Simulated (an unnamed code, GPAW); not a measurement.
# 1T-HfS2 under 1T-MnSeTe, AA in an electric field

Aim: the dipole that a field along the normal induces in 1T-HfS2 under 1T-MnSeTe, AA.

Calculated with GPAW 26.7.0 and the unnamed code; unnamed-code plane waves; layer without images along its normal, relaxation of atoms and in-plane cell, with D3(BJ) dispersion, in the first sound run; inputs show where later runs differ.

**1. Starting point**

The cell holds 6 atoms: 2 S, 1 Hf, 1 Te, 1 Mn and 1 Se. Its edges and angles: a = 3.639 Å, b = 3.639 Å, c = 27.282 Å, α = 90.0°, β = 90.0°, γ = 120.0°. Regions: layer 1: 1T-HfS2, 3 atoms (2 S and 1 Hf); layer 2: 1T-MnSeTe, 3 atoms (1 Te, 1 Mn and 1 Se). Vacuum lies along c.

As a file:

```cif
data_structure
_symmetry_space_group_name_H-M 'P 1'
_symmetry_Int_Tables_number 1
_cell_length_a 3.6386
_cell_length_b 3.6386
_cell_length_c 27.2824
_cell_angle_alpha 90.000
_cell_angle_beta 90.000
_cell_angle_gamma 120.000
_cell_volume 312.82
loop_
_atom_site_label
_atom_site_type_symbol
_atom_site_fract_x
_atom_site_fract_y
_atom_site_fract_z
_atom_site_occupancy
S1 S 0.66667 0.33333 0.32988 1
Hf2 Hf 0.00000 0.00000 0.38875 1
S3 S 0.33333 0.66667 0.44762 1
Te4 Te 0.66667 0.33333 0.56308 1
Mn5 Mn 0.00000 0.00000 0.62238 1
Se6 Se 0.33333 0.66667 0.67012 1
```

**2. Relaxation**

The atoms are relaxed first, since the surface dipole, and with it the work function, follows the positions of the outer layers.

Input file input.yaml:

```yaml
crystal:
  lattice:
    - [3.63863825, 0.0, 0.0]
    - [-1.819319125, 3.1511531597, 0.0]
    - [0.0, 0.0, 27.282416523]
  atoms:
    - { symbol: S, position: [0.6666666667, 0.3333333333, 0.3298828017] }
    - { symbol: Hf, position: [0.0, 0.0, 0.3887514725] }
    - { symbol: S, position: [0.3333333333, 0.6666666667, 0.4476201432] }
    - { symbol: Te, position: [0.6666666667, 0.3333333333, 0.5630791238] }
    - { symbol: Mn, position: [0.0, 0.0, 0.622384157], spin: 4.0 }
    - { symbol: Se, position: [0.3333333333, 0.6666666667, 0.6701171983] }
  periodic: [true, true, false]
magnetization:
  spin_polarized: true
kpoints:
  mp_grid: { grid: [9, 9, 1] }
hamiltonian:
  xc: pbe
  dispersion: d3bj
scf:
  occupations: { method: fermi_dirac, width: 0.05 }
relax:
  f_tol: 0.01
  max_steps: 90
  cell: {}
```

Launch:

```bash
$ dft run input.yaml --threads 4 --pin off --max-ram 8192MiB --backend cpu --events-out ev --progress --plain --runs-dir out
```

Numbers of over 12 decimals in the logs are rounded to 6 here.

The program printed:

```text
Warning: crystal.periodic: the lattice vector that does not repeat stood 0.000° off the slab's normal, 27.282 Å along it as the deck builds it. The run solves the slab on a vector along the normal, 42.365 Å long, with every atom where it was (on the deck's vector they left 18.00 Å outside them, and the widest stretch free of ions among them is 3.15 Å). A fractional position that the run reports is one of the run's ce [...]
crystal.periodic: the lattice vector that does not repeat stood 0.000° off the slab's normal, 27.282 Å along it as the deck builds it. The run solves the slab on a vector along the normal, 42.365 Å long, with every atom where it was (on the deck's vector they left 18.00 Å outside them, and the widest stretch free of ions among them is 3.15 Å). A fractional position that the run reports is one of the run's cell, which [...]
Engine: dft, x86_64-unknown-linux-gnu
Pseudopotentials: kind: paw
Pseudopotential: S, paw, valence charge 6, recommended cutoff 420 eV (normal), S.paw
Pseudopotential: Hf, paw, valence charge 26, recommended cutoff 420 eV (normal), Hf.paw
Pseudopotential: Te, paw, valence charge 16, recommended cutoff 420 eV (normal), Te.paw
Pseudopotential: Mn, paw, valence charge 15, recommended cutoff 420 eV (normal), Mn.paw
Pseudopotential: Se, paw, valence charge 16, recommended cutoff 420 eV (normal), Se.paw
Functional definition: PBE
  parameter kappa = 0.804
  parameter beta = 0.066725
  exchange = pbe_x(kappa = kappa, mu = beta*pi^2/3)
  correlation = pbe_c(beta = beta)
Crystal: 6 atoms, lattice volume = 485.751 Å³
Basis set: ecut = 420 eV, 9357 PW (Γ), exchange–correlation on 50×50×576 points (8 copies of the dense FFT grid, shifted against one another)
Bands: 54, of which v1, the nominal top of the filled ones, is band 43 counted from 1 (42 counted from 0)
Symmetry: 6 space group operations
Space group: P3m1 (ITA 156), of the structure as read, at distance tolerance 7.9e-5 Å
Magnetic group: BNS 156.49 (UNI 1279), of the structure as read, at distance tolerance 7.9e-5 Å
k-points: 12 of 81 (time reversal used)
Non-local potential: S, projectors of the file, l = 0: 2, l = 1: 2, l = 2: 2
Non-local potential: Hf, projectors of the file, l = 0: 3, l = 1: 2, l = 2: 2, l = 3: 3
Non-local potential: Te, projectors of the file, l = 0: 2, l = 1: 2, l = 2: 2, l = 3: 2
Non-local potential: Mn, projectors of the file, l = 0: 3, l = 1: 2, l = 2: 3, l = 3: 1
Non-local potential: Se, projectors of the file, l = 0: 2, l = 1: 2, l = 2: 3, l = 3: 1
PAW form: soft (Blöchl's): semilocal exchange-correlation on the pseudo side does not see the compensation charge
PAW one-centre angular grid: S, 110 points (default); XC on 64 Gauss nodes
PAW one-centre angular grid: Hf, 590 points (default); XC on 64 Gauss nodes
PAW one-centre angular grid: Te, 590 points (default); XC on 64 Gauss nodes
PAW one-centre angular grid: Mn, 590 points (default); XC on 64 Gauss nodes
PAW one-centre angular grid: Se, 590 points (default); XC on 64 Gauss nodes
Starting moments: Σ|m| = 4 μB on 1 of 6 sites
Initial wavefunctions: pseudopotential atomic-orbital guess
Functional: x = pbe(κ = 0.804, μ = 0.219515), c = pbe(β = 0.066725)
SCF iter   1: F=—  HF=-33881.102356 eV  |F-HF|=—  |Δ(HF+E_count)|=         —  Δρ=1.39e-2 (↑1.39e-2 ↓1.23e-2)  dr2=5.12e0  dr2_m=1.95e-1  M=3.112 μB ∫|m|=3.998 μB  β_m=0.30  ethr=3.10e-3  ⟨swp⟩=15.2  Hψ=8073  notcnv=0  defer=10
Mixer restart at iter 1: flushing history
preconditioner: auto → LDOS  [metal: Δε(μ)=0.054 eV  Ē_g=10.538 eV  σ=0.050 eV  W_gap=0.25  n_scr=56 (ndim 8)  ℏωp=11.8 eV  f_vac=0.697  D(μ)=1.68/eV (n_scr^D=10)]
spin=Collinear: LDOS preconditioning applied to the charge; magnetization (m = ρ↑ − ρ↓) channel mixes plain (no charge-response kernel on spin).
SCF iter   2: F=—  HF=-33880.325668 eV  |F-HF|=—  |Δ(HF+E_count)|=   7.77e-1  Δρ=8.69e-3 (↑8.69e-3 ↓7.15e-3)  dr2=1.15e0  dr2_m=1.27e-1  M=3.045 μB ∫|m|=3.957 μB  β_m=0.38  ethr=3.10e-3  ⟨swp⟩=3.8  Hψ=2307  notcnv=0  defer=96
SCF iter   3: F=—  HF=-33880.384422 eV  |F-HF|=—  |Δ(HF+E_count)|=   5.88e-2  Δρ=5.30e-3 (↑5.30e-3 ↓4.21e-3)  dr2=1.98e-1  dr2_m=6.51e-2  M=2.987 μB ∫|m|=3.871 μB  β_m=0.54  ethr=1.35e-3  ⟨swp⟩=3.0  Hψ=2259  notcnv=0  defer=96
SCF iter   4: F=—  HF=-33880.534380 eV  |F-HF|=—  |Δ(HF+E_count)|=         —  Δρ=4.93e-3 (↑4.93e-3 ↓4.62e-3)  dr2=2.89e-2  dr2_m=9.90e-2  M=2.893 μB ∫|m|=3.526 μB  β_m=0.54  ethr=2.33e-4  ⟨swp⟩=3.8  Hψ=2706  notcnv=0  defer=89
SCF iter   5: F=—  HF=-33880.538817 eV  |F-HF|=—  |Δ(HF+E_count)|=   4.44e-3  Δρ=2.80e-3 (↑2.80e-3 ↓2.57e-3)  dr2=6.51e-3  dr2_m=3.16e-2  M=2.876 μB ∫|m|=3.464 μB  β_m=0.77  ethr=3.40e-5  ⟨swp⟩=3.2  Hψ=3019  notcnv=0  defer=87
SCF iter   6: F=—  HF=-33880.544822 eV  |F-HF|=—  |Δ(HF+E_count)|=   6.01e-3  Δρ=9.52e-4 (↑8.12e-4 ↓9.52e-4)  dr2=2.14e-2  dr2_m=2.08e-3  M=2.858 μB ∫|m|=3.385 μB  β_m=0.69  ethr=7.66e-6  ⟨swp⟩=3.0  Hψ=3132  notcnv=0  defer=87
SCF iter   7: F=—  HF=-33880.539300 eV  |F-HF|=—  |Δ(HF+E_count)|=   5.52e-3  Δρ=2.29e-4 (↑2.15e-4 ↓2.29e-4)  dr2=3.20e-3  dr2_m=5.71e-5  M=2.863 μB ∫|m|=3.380 μB  β_m=0.66  ethr=7.66e-6  ⟨swp⟩=3.0  Hψ=2929  notcnv=0  defer=84
SCF iter   8: F=—  HF=-33880.539173 eV  |F-HF|=—  |Δ(HF+E_count)|=   1.27e-4  Δρ=1.13e-4 (↑1.13e-4 ↓8.47e-5)  dr2=6.61e-4  dr2_m=9.09e-6  M=2.865 μB ∫|m|=3.378 μB  β_m=0.60  ethr=3.77e-6  ⟨swp⟩=2.8  Hψ=2175  notcnv=0  defer=84
SCF iter   9: F=—  HF=-33880.539184 eV  |F-HF|=—  |Δ(HF+E_count)|=   1.05e-5  Δρ=3.38e-5 (↑3.07e-5 ↓3.38e-5)  dr2=1.05e-5  dr2_m=2.30e-6  M=2.867 μB ∫|m|=3.380 μB  β_m=0.65  ethr=7.78e-7  ⟨swp⟩=2.8  Hψ=2041  notcnv=0  defer=84
SCF iter  10: F=—  HF=-33880.539196 eV  |F-HF|=—  |Δ(HF+E_count)|=   1.28e-5  Δρ=1.19e-5 (↑1.19e-5 ↓1.13e-5)  dr2=4.06e-6  dr2_m=2.82e-7  M=2.867 μB ∫|m|=3.380 μB  β_m=0.62  ethr=1.23e-8  ⟨swp⟩=3.4  Hψ=2974  notcnv=0  defer=84
SCF iter  11: F=—  HF=-33880.539198 eV  |F-HF|=—  |Δ(HF+E_count)|=   1.65e-6  Δρ=7.54e-6 (↑7.53e-6 ↓7.54e-6)  dr2=4.19e-7  dr2_m=1.95e-7  M=2.867 μB ∫|m|=3.379 μB  β_m=0.68  ethr=4.78e-9  ⟨swp⟩=2.9  Hψ=2379  notcnv=0  defer=84
SCF iter  12: F=—  HF=-33880.539199 eV  |F-HF|=—  |Δ(HF+E_count)|=   6.34e-7  Δρ=2.64e-6 (↑2.32e-6 ↓2.64e-6)  dr2=2.36e-7  dr2_m=3.69e-9  M=2.867 μB ∫|m|=3.379 μB  β_m=0.64  ethr=4.93e-10  ⟨swp⟩=3.2  Hψ=2653  notcnv=0  defer=84
SCF iter  13: F=-33880.539199 eV  HF=-33880.539199 eV  |F-HF|=8.59e-10  |Δ(HF+E_count)|=   1.73e-8  Δρ=7.53e-7 (↑6.29e-7 ↓7.53e-7)  dr2=3.59e-8  dr2_m=9.71e-10  M=2.867 μB ∫|m|=3.379 μB  ethr=1.18e-10  ⟨swp⟩=4.4  Hψ=5405  notcnv=0
[...]
relax step  14: F+E_penalty+E_count = -33880.99043154 eV  Δ(F+E_penalty+E_count) = -5.673e-5 eV  max|allowed force component| = 2.410e-2 eV/Å  Δτ_max = 0.0042 Å  P = -0.029 N/m  Ω = 481.227 Å³  energy of the carried Pulay correction = +1.923e-4 eV  fix = [c, alpha, beta]  reactions: c -0.000 N/m  (6 SCF iters, dr2 threshold 8.55e-8 eV, accepted)
relax step  15: F+E_penalty+E_count = -33880.99045630 eV  Δ(F+E_penalty+E_count) = -2.476e-5 eV  max|allowed force component| = 4.642e-3 eV/Å  Δτ_max = 0.0031 Å  P = -0.010 N/m  Ω = 481.468 Å³  energy of the carried Pulay correction = +1.820e-4 eV  fix = [c, alpha, beta]  reactions: c -0.000 N/m  (5 SCF iters, dr2 threshold 3.63e-8 eV, accepted)
Initial wavefunctions: pseudopotential atomic-orbital guess (no wavefunctions were taken with the density)
iter 1 solved again at ethr=3.19e-6 eV; its pass at ethr=3.10e-3 eV (dr2=2.71e-3 eV) is discarded
SCF iter   1: F=—  HF=-33880.990115 eV  |F-HF|=—  |Δ(HF+E_count)|=         —  Δρ=3.84e-6 (↑3.45e-6 ↓3.84e-6)  dr2=4.57e-7  dr2_m=6.84e-9  M=2.928 μB ∫|m|=3.481 μB  β_m=0.65  ethr=3.19e-6  ⟨swp⟩=4.9  Hψ=12928  notcnv=0
eigensolver tolerance schedule: the retry pair's looser diagonalisation over-reported the residual by 5933.94 of it (diagonalisation noise at an unbounded share of the residual, at the tolerance the schedule requests for it); recorded, not acted on — ethr = c·dr2/N_el stays at c = 1.0e-1
preconditioner: auto → LDOS  [metal: Δε(μ)=0.129 eV  Ē_g=10.622 eV  σ=0.050 eV  W_gap=0.49  n_scr=24 (ndim 8)  ℏωp=11.8 eV  f_vac=0.707  D(μ)=2.16/eV (n_scr^D=12)]
spin=Collinear: LDOS preconditioning applied to the charge; magnetization (m = ρ↑ − ρ↓) channel mixes plain (no charge-response kernel on spin).
SCF iter   2: F=—  HF=-33880.990262 eV  |F-HF|=—  |Δ(HF+E_count)|=   1.46e-4  Δρ=3.91e-6 (↑3.91e-6 ↓1.91e-6)  dr2=9.26e-8  dr2_m=1.93e-8  M=2.928 μB ∫|m|=3.481 μB  β_m=0.42  ethr=5.38e-10  ⟨swp⟩=5.6  Hψ=4648  notcnv=0
SCF iter   3: F=—  HF=-33880.990262 eV  |F-HF|=—  |Δ(HF+E_count)|=   1.35e-8  Δρ=1.72e-6 (↑1.72e-6 ↓1.11e-6)  dr2=1.75e-8  dr2_m=3.66e-9  M=2.928 μB ∫|m|=3.481 μB  β_m=0.59  ethr=1.09e-10  ⟨swp⟩=3.4  Hψ=2491  notcnv=0
SCF iter   4: F=—  HF=-33880.990262 eV  |F-HF|=—  |Δ(HF+E_count)|=   1.66e-8  Δρ=3.69e-7 (↑3.69e-7 ↓2.60e-7)  dr2=3.95e-9  dr2_m=1.66e-10  M=2.928 μB ∫|m|=3.481 μB  β_m=0.61  ethr=2.05e-11  ⟨swp⟩=3.3  Hψ=2626  notcnv=0
SCF iter   5: F=—  HF=-33880.990262 eV  |F-HF|=—  |Δ(HF+E_count)|=   4.81e-9  Δρ=1.63e-7 (↑1.63e-7 ↓1.11e-7)  dr2=9.81e-10  dr2_m=4.01e-11  M=2.928 μB ∫|m|=3.481 μB  β_m=0.54  ethr=4.65e-12  ⟨swp⟩=3.0  Hψ=2464  notcnv=0
SCF iter   6: F=—  HF=-33880.990262 eV  |F-HF|=—  |Δ(HF+E_count)|=   1.13e-9  Δρ=1.56e-7 (↑1.56e-7 ↓7.80e-8)  dr2=1.66e-10  dr2_m=3.71e-11  M=2.928 μB ∫|m|=3.481 μB  β_m=0.55  ethr=1.15e-12  ⟨swp⟩=2.7  Hψ=2125  notcnv=0
SCF iter   7: F=—  HF=-33880.990262 eV  |F-HF|=—  |Δ(HF+E_count)|=  6.55e-10  Δρ=3.76e-8 (↑3.76e-8 ↓3.72e-8)  dr2=7.87e-12  dr2_m=4.20e-12  M=2.928 μB ∫|m|=3.481 μB  β_m=0.77  ethr=1.00e-12  ⟨swp⟩=2.5  Hψ=1618  notcnv=0
SCF iter   8: F=—  HF=-33880.990262 eV  |F-HF|=—  |Δ(HF+E_count)|=  1.46e-10  Δρ=3.85e-8 (↑1.01e-8 ↓3.85e-8)  dr2=1.67e-11  dr2_m=2.00e-12  M=2.928 μB ∫|m|=3.481 μB  β_m=0.89  ethr=1.00e-12  ⟨swp⟩=1.4  Hψ=1394  notcnv=0
SCF iter   9: F=-33880.990262 eV  HF=-33880.990262 eV  |F-HF|=2.76e-10  |Δ(HF+E_count)|=  1.75e-10  Δρ=2.36e-8 (↑2.36e-8 ↓1.10e-8)  dr2=5.73e-12  dr2_m=2.13e-13  M=2.928 μB ∫|m|=3.481 μB  ethr=1.00e-12  ⟨swp⟩=7.3  Hψ=7285  notcnv=0
WARN: dispersion: an atom stands within reach of a switch of its C6 between two reference coordination numbers of its element: through that C6 alone, e_disp changes by 0.025 eV or more while the distances to its neighbours run over a stretch of 0.05 Å that contains this geometry (sites counted from 0 in the run's list of atoms or, in a supercell that it derives, in that cell's: here a list of 6) — site 4 (Mn): coordination number 5.710 (about 5.50 to 5.92 with every neighbour 0.05 Å farther or nearer), switch near 5.763 between the references 1.641 (weight 0.97) and 9.885 (weight 0.03), e_disp changing by some 0.19 eV. [rest of the remark cut]
SCF 16 converged in 9 iterations: F = -33880.990262 eV  dr2 = 5.73e-12
relax step  16: F+E_penalty+E_count = -33880.99026166 eV  Δ(F+E_penalty+E_count) = +1.946e-4 eV  max|allowed force component| = 4.673e-3 eV/Å  Δτ_max = 0.0000 Å  P = -0.008 N/m  Ω = 481.468 Å³  fix = [c, alpha, beta]  reactions: c -0.000 N/m  stress off target by 8.39e-3 N/m on what of the cell is left free  SCF on the basis re-selected at this cell (its energy is not comparable with the rows above)  (9 SCF iters)
basis re-selected at this cell: Δ(F+E_penalty+E_count) = +1.946e-4 eV, ΔP = +0.002 N/m vs the last step (what re-selecting the basis moved, of the pressure what is left beyond the Pulay correction that the steps carried, after the strain that the cell walked since its last selection, with what the two solves' SCF thresholds leave and, on support functions, any second-order correction that the steps lacked; it is no m [...]
SCF converged after 9 iterations
Magnetization: 2.9284 μB (43.9642 up, 41.0358 down)
Absolute magnetization: 3.4792 μB (∫|ρ↑−ρ↓|, with the PAW one-centre terms)
Spin contamination: 0.2005 ħ² per cell (⟨S²⟩ above its minimum at these occupations)
Per-site moments (μB) at R_I (Å): [(-0.000322821, 1.049534), (0.00156362, 1.049534), (-0.00217954, 1.053292), (-0.101393, 1.116436), (2.958576, 1.027215), (-0.055146, 1.027215)]
Free energy (F): -33880.990262 eV
Harris-Foulkes:  -33880.990262 eV  (|F-HF|=2.76e-10)
Internal energy: -33880.972784 eV  (E = F + TS)
E sigma→0 (E₀):  -33880.981523 eV
Entropy (-TS):   -0.017477 eV (-2.913 meV/atom)
Fermi energy:    -5.155680 eV
--- Per-component energies (eV) ---
  E_band       = -2419.145387
  E_kinetic    = 1235.031112
  E_local      = -406950.555518  (includes V_loc(G=0)·N_el)
  E_nonlocal   = -1848.166966
  E_hartree    = 202489.265412
  E_xc         = -835.010595
  E_vxc        = -786.885451  (∫ρ·V_xc dr)
  E_paw        = -16002.892239  (= ΣΔE_a)
  E_vpaw       = 952.901472  (= ΣTr[D̂ρ^β])
  E_aug_tail   = -0.000786  (compensation charges beyond the density's cutoff)
  E_ewald      = 188033.322619
  E_disp       = -1.965823  (pairwise vdW)
  E_smearing   = -0.017477  (= −TS)
  E_closure    = 0.000000  (closes the sum)
  Σ components = -33880.990262   (vs F -33880.990262, Δ=0.00e0)
--- Forces (eV/Å), atoms counted from 1 ---
  atom   1  S      0.00000000     0.00000000    -0.00000021
  atom   2  Hf     0.00000000     0.00000000    -0.00005284
  atom   3  S      0.00000000    -0.00000000     0.00096363
  atom   4  Te     0.00000000     0.00000000     0.00467321
  atom   5  Mn    -0.00000000    -0.00000000    -0.00306055
  atom   6  Se     0.00000000    -0.00000000    -0.00252288
  max |Σ_I F_I| component: 3.65e-7 eV/Å
--- 2D stress c σ (N/m, compression-positive) ---
       -0.008394      -0.000000      -0.000000
       -0.000000      -0.008394       0.000000
       -0.000000       0.000000      -0.000000
  P = ½ c Tr σ = -0.0084 N/m
--- Relaxed structure (15 steps of the walk, 12 accepted, 1 SCFs on fresh bases) ---
  F+E_penalty+E_count = -33880.99026166 eV   max|allowed force component| = 4.673e-3 eV/Å   (the final SCF, on the basis selected at the relaxed cell)
  cell:  # Å, volume = 481.4675 Å³
    - [3.622559, 0, 0]
    - [-1.811279, 3.137228, 0]
    - [0, 0, 42.364833]
  atoms:
    - { symbol: S, position: [0.666667, 0.333333, 0.217708] }
    - { symbol: Hf, position: [2.3236337380611697e-18, 0, 0.251908] }
    - { symbol: S, position: [0.333333, 0.666667, 0.286484] }
    - { symbol: Te, position: [0.666667, 0.333333, 0.358974] }
    - { symbol: Mn, position: [-1.9179578811362294e-18, 0, 0.399523] }
    - { symbol: Se, position: [0.333333, 0.666667, 0.431427] }
```

Elapsed: 3.3 min, on 4 threads of Intel Xeon Platinum 8488C (Sapphire Rapids), shared host; peak memory 1.4 GiB.

Step by step:

```
step  energy less that of the first step (eV)  largest force component (eV/Å)  volume (Å³)
   1                                   0.0000                          1.7703       485.75
   2                                  -0.3693                          3.2736       482.69
   3                                   0.2289                          2.6391       483.13
   4                                  -0.3552                          0.8578       485.52
   5                                  -0.4189                          0.5775       485.03
   6                                  -0.4371                          0.6589       480.83
   7                                  -0.4478                          0.3773       480.77
   8                                  -0.4454                          0.8370       481.23
   9                                  -0.4506                          0.1611       482.06
  10                                  -0.4510                          0.0723       481.63
  11                                  -0.4510                          0.0515       481.41
  12                                  -0.4511                          0.0505       481.28
  13                                  -0.4512                          0.0370       481.11
  14                                  -0.4512                          0.0241       481.23
  15                                  -0.4513                          0.0046       481.47
 16*                                  -0.4511                          0.0047       481.47
```

Relaxation steps marked * repeat the geometry before them on a plane-wave basis chosen anew for their cell, so energy and pressure can jump there. Relaxation steps 3, 4, 8 were tried and not accepted.

Forces are held to the 6 operations that the run works with; a distortion that breaks them can't arise in this run.

```
cell as run  before  after  change
      a (Å)   3.639  3.623  -0.4 %
      b (Å)   3.639  3.623  -0.4 %
```

The atoms that moved most (Å, along periodic axes as changes of fractional coordinates times the final cell, across vacuum about the mean position):

| atom | dx | dy | dz | length |
| --- | --- | --- | --- | --- |
| S1 | 0.000 | 0.000 | 0.223 | 0.223 |
| Te4 | 0.000 | 0.000 | -0.154 | 0.154 |
| S3 | 0.000 | 0.000 | -0.075 | 0.075 |
| Hf2 | 0.000 | 0.000 | 0.066 | 0.066 |
| Mn5 | 0.000 | 0.000 | -0.054 | 0.054 |
| Se6 | 0.000 | 0.000 | -0.005 | 0.005 |

Final coordinates:

```cif
data_structure
_symmetry_space_group_name_H-M 'P 1'
_symmetry_Int_Tables_number 1
_cell_length_a 3.6226
_cell_length_b 3.6226
_cell_length_c 42.3648
_cell_angle_alpha 90.000
_cell_angle_beta 90.000
_cell_angle_gamma 120.000
_cell_volume 481.47
loop_
_atom_site_label
_atom_site_type_symbol
_atom_site_fract_x
_atom_site_fract_y
_atom_site_fract_z
_atom_site_occupancy
S1 S 0.66667 0.33333 0.21771 1
Hf2 Hf 0.00000 0.00000 0.25191 1
S3 S 0.33333 0.66667 0.28648 1
Te4 Te 0.66667 0.33333 0.35897 1
Mn5 Mn 0.00000 0.00000 0.39952 1
Se6 Se 0.33333 0.66667 0.43143 1
```

This step gave:

```yaml
free_energy: -33880.9903 eV
smearing_term_ts: 0.01748 eV
magnetization: 2.928 μB
absolute_magnetization: 3.479 μB
site_moments: -3.23e-4, 0.001564, -0.002180, -0.1014, 2.959, -0.05515 μB
symmetry_operations: 6
```

Site moment by atom:

```
atom  site moment (μB)
  S1              0.00
 Hf2              0.00
  S3              0.00
 Te4             -0.10
 Mn5              2.96
 Se6             -0.06
```

The relaxation lowered the energy of the cell by 0.451 eV.

[end of part 1 of 3]

[Logs are printed without paths, hosts, clocks, repeated set-up lines and the standing remarks that a program may print on its own settings, such as how far it seeks lower states.]

[Hosts, paths, dates, database ids (printed as entryN), source tags and the programs' standing remarks are cut or masked in the printed files.]
